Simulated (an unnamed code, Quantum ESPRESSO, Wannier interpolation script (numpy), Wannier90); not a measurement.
# 2H TaSSe monolayer: intrinsic spin Hall effect, part 3 of 3

Wanted: a Wannier model of 2H TaSSe monolayer with spin–orbit coupling and its spin Hall conductivity.

Quantum ESPRESSO and Wannier90; PBE, plane waves, spinors with spin–orbit coupling; Wannier interpolation.

So far. Step 10 (Sums over the zone): The model follows the run's bands within 1.5 eV of the Fermi energy to 27 meV r.m.s. and 90 meV at worst, inside the 50 and 400 meV that were set as limits. Step 10 (Sums over the zone): On the meshes from coarse to fine the spin Hall component z:xy at 100 K reads -0.123, -0.166 and -0.161 (hbar/e) e²/h. The last step changes it by about 3 %.

### 10. Sums over the zone (continued)

Level of this step: Wannier interpolation of PBE plane-wave DFT on spinors with spin-orbit coupling, PseudoDojo norm-conserving fully relativistic potentials; rigid bands, intrinsic parts (Wannier interpolation script (numpy)).

Sign(Ω) log10(1 + |Ω|/Å²), Ω along z of the filled states over k along [1.0, 0.0, 0.0] and k along [0.0, 1.0, 0.0].

Ten even steps from '_' (-0.58) to '@' (0.58), each cell a mean:
```
++--::--------------====--::--**##==******++++====****++****
##**==::..::::--------....::--**##++**++__________..::**++++
++##**==--::____..::____..::==++####**++______......__..++++
++**%%##++--::____....____::--++##%%****==____........__::**
++++%%%%##**==::..::......::--**##%%%%****==..__......____**
++==**@@@@%%##++++::::::::--==**%%@@@@@@****++..__....____**
++==++##%%%%##**++==--::::--==++##%%@@@@##******--..____..**
++++**%%%%%%####**++==------==++**##%%%%%%@@%%******----++**
++**%%@@@@%%######**++++======++**####%%##@@@@@@%%********++
**%%####%%%%######****++++====++++****######%%%%####%%**++++
**************++++++++++++++==++++++++++++==++**************
--------------==++============++==============--------------
====--..::::....::::::----====++++====----::::::....::::..--
==--------..______::..::::--==++++++====--::::::..____..--==
--==****------..__......::--==++******++==--::::......--====
--%%@@@@%%**------::____..::==++**####**++==--::....::==++==
--@@@@%%%%@@%%==----______..--++**########====::..____--++==
--@@@@%%%%%%@@%%++----....::--**##%%%%%%##%%##++--::....====
--##@@%%%%%%%%@@@@++----..::==**##@@@@%%%%@@@@##**==::..--==
====%%@@%%%%%%@@@@@@==--::::==++##%%@@@@##%%@@@@##**++--::==
====--##%%@@@@@@@@@@==--==::--**##%%%%********####%%##++--::
----==----++++====------++::--**##**++++**************##**==
```
Columns: k along [1.0, 0.0, 0.0] from -0.5 to 0.5; rows upwards: k along [0.0, 1.0, 0.0] from -0.5 to 0.5.

### 11. Spin Hall conductivity by postw90

postw90 gives one component by its own formula, as a check of size and sign.

Input file w.win:

```
(the same file with)
berry = true
berry_task = shc
shc_method = qiao
berry_kmesh = 55 55 1
shc_alpha = 1
shc_beta = 2
shc_gamma = 3
kubo_adpt_smr = false
kubo_smr_fixed_en_width = 0.02
fermi_energy_min = -0.5610
fermi_energy_max = 1.4390
fermi_energy_step = 0.1
```

Launch:

```sh
$ OMP_NUM_THREADS=1 mpirun -n 4 postw90.x w > shc.out
```

The program printed:

```text
[excerpt: banners, tables of k-points and intermediate centres left out]
                                    SYSTEM
                                    ------
                              Lattice Vectors (Ang)
                    a_1     3.407005  -0.000000   0.000000
                    a_2    -1.703503   2.950553  -0.000000
                    a_3     0.000000   0.000000  16.660000
                   Unit Cell Volume:     167.47550  (Ang^3)
                        Reciprocal-Space Vectors (Ang^-1)
                    b_1     1.844196   1.064747  -0.000000
                    b_2     0.000000   2.129494  -0.000000
                    b_3     0.000000   0.000000   0.377142
 *----------------------------------------------------------------------------*
 |   Site       Fractional Coordinate          Cartesian Coordinate (Ang)     |
 +----------------------------------------------------------------------------+
 | ta   1   0.00000   0.00000   0.50437   |    0.00000   0.00000   8.40275    |
 | s    1   0.33333   0.66667   0.59486   |   -0.00000   1.96704   9.91039    |
 | se   1   0.33333   0.66667   0.40077   |   -0.00000   1.96704   6.67686    |
 *----------------------------------------------------------------------------*
 *-------------------------------- POSTW90 -----------------------------------*
 |  Number of Wannier Functions               :                28             |
 |  Number of electrons per state             :                 1             |
 |  Scissor shift applied to conduction bands :             0.000             |
 |  Number of valence bands                   :       not defined             |
 |  Fermi energy     :      21 steps from   -0.561 to    1.439 eV             |
 |  Output verbosity (1=low, 5=high)          :                 1             |
[... cut ...]
 | Completeness relation is fully satisfied [Eq. (B1), PRB 56, 12847 (1997)]  |
 +----------------------------------------------------------------------------+
 |                  b_k Vectors (Ang^-1) and Weights (Ang^2)                  |
 |                  ----------------------------------------                  |
 |            No.         b_k(x)      b_k(y)      b_k(z)        w_b           |
 |            ---        --------------------------------     --------        |
 +----------------------------------------------------------------------------+
 |                           b_k Directions (Ang^-1)                          |
 |                           -----------------------                          |
 |            No.           x           y           z                         |
 |            ---        --------------------------------                     |
 +----------------------------------------------------------------------------+
 Reading restart information from file w.chk :
 written on   at 22:23:41 ... done
 Reading overlaps from w.mmn in get_AA_R
 Computed and read Wannier centres different. This can happen for guiding_centres=T
 Reading spin matrices from w.spn in get_SS_R : Created
 Reading spin matrices from w.spn in get_SHC_R : Created
 Reading overlaps from w.mmn in get_SHC_R
 Properties calculated in module  b e r r y
   * Spin Hall Conductivity
     Qiao's SHC (Phys.Rev.B 98.214402)
     Fermi energy scan
 Calculation started
   k-points       wall      diff
 Interpolation grid: 55 55 1
 Using fixed smearing
       fixed smearing width    0.020 eV
 Output data files related to Spin Hall conductivity:
   * w-shc-fermiscan.dat
 All done: postw90 exiting
```

T = 0 K, mesh [55, 55, 1]. Spin Hall conductivity, z:xy against shift of the Fermi energy, zero at the Fermi energy typed for the model:

```tsv
shift of the Fermi energy (eV)	spin Hall conductivity, z:xy ((hbar/e) e²/h)
-1.000	1.71
-0.900	0.326
-0.800	0.009
-0.700	0.009
-0.600	0.009
-0.500	0.009
-0.400	-0.105
-0.300	0.011
-0.200	-0.126
-0.100	-0.174
0.000	-0.131
0.100	-0.095
0.200	-0.21
0.300	-0.197
0.400	-0.009
0.500	-0.006
0.600	0.14
0.700	0.206
0.800	0.238
0.900	0.168
1.000	-0.001
```

The scan is centred on the Fermi energy typed for the model. At zero temperature and on this coarse mesh it is a rough check: at zero shift it gives -0.131 against -0.161 from the script's dense sum.

### 12. What came out

```json
{"spin Hall conductivity z:xy (spin:current,field) at 100 K": "-0.161 (hbar/e) e²/h", "orbital Hall conductivity z:xy at 100 K, atom-centred L of all projected shells": "0.834 (hbar/e) e²/h", "Wannier functions": "28, miss along the path 27 meV r.m.s. near the Fermi energy"}
```

**Reading.** The spin Hall conductivity z:xy is -0.161 (hbar/e) e²/h. The largest component of the tensor is another one, x:xx with 0.271 on the last mesh and 0.256 on the one before. In doubt: the spin Hall value (on the coarsest mesh the averaging over the point group removed a part that isn't small against it). The curvature on the map reaches about 9.0 Å². Only the intrinsic part is computed; wherever there are carriers, scattering adds side-jump and skew parts of either sign.

[Logs and program files are shortened in this print: banners, set-up blocks, solver, clock and traceback lines can be left out without a mark of their own.]

[Logs are printed without paths, hosts, clocks, repeated set-up lines and the standing remarks that a program may print on its own settings, such as how far it seeks lower states.]

[Hosts, paths, dates, database ids (printed as entryN), source tags and the programs' standing remarks are cut or masked in the printed files.]

[Where a cell is said to come from a database of computed structures, the database is the Materials Project.]

[Lattice constants of own cells that a recipe calls measured were typed without a cited source.]

[This study's Quantum ESPRESSO runs used version 7.5.]
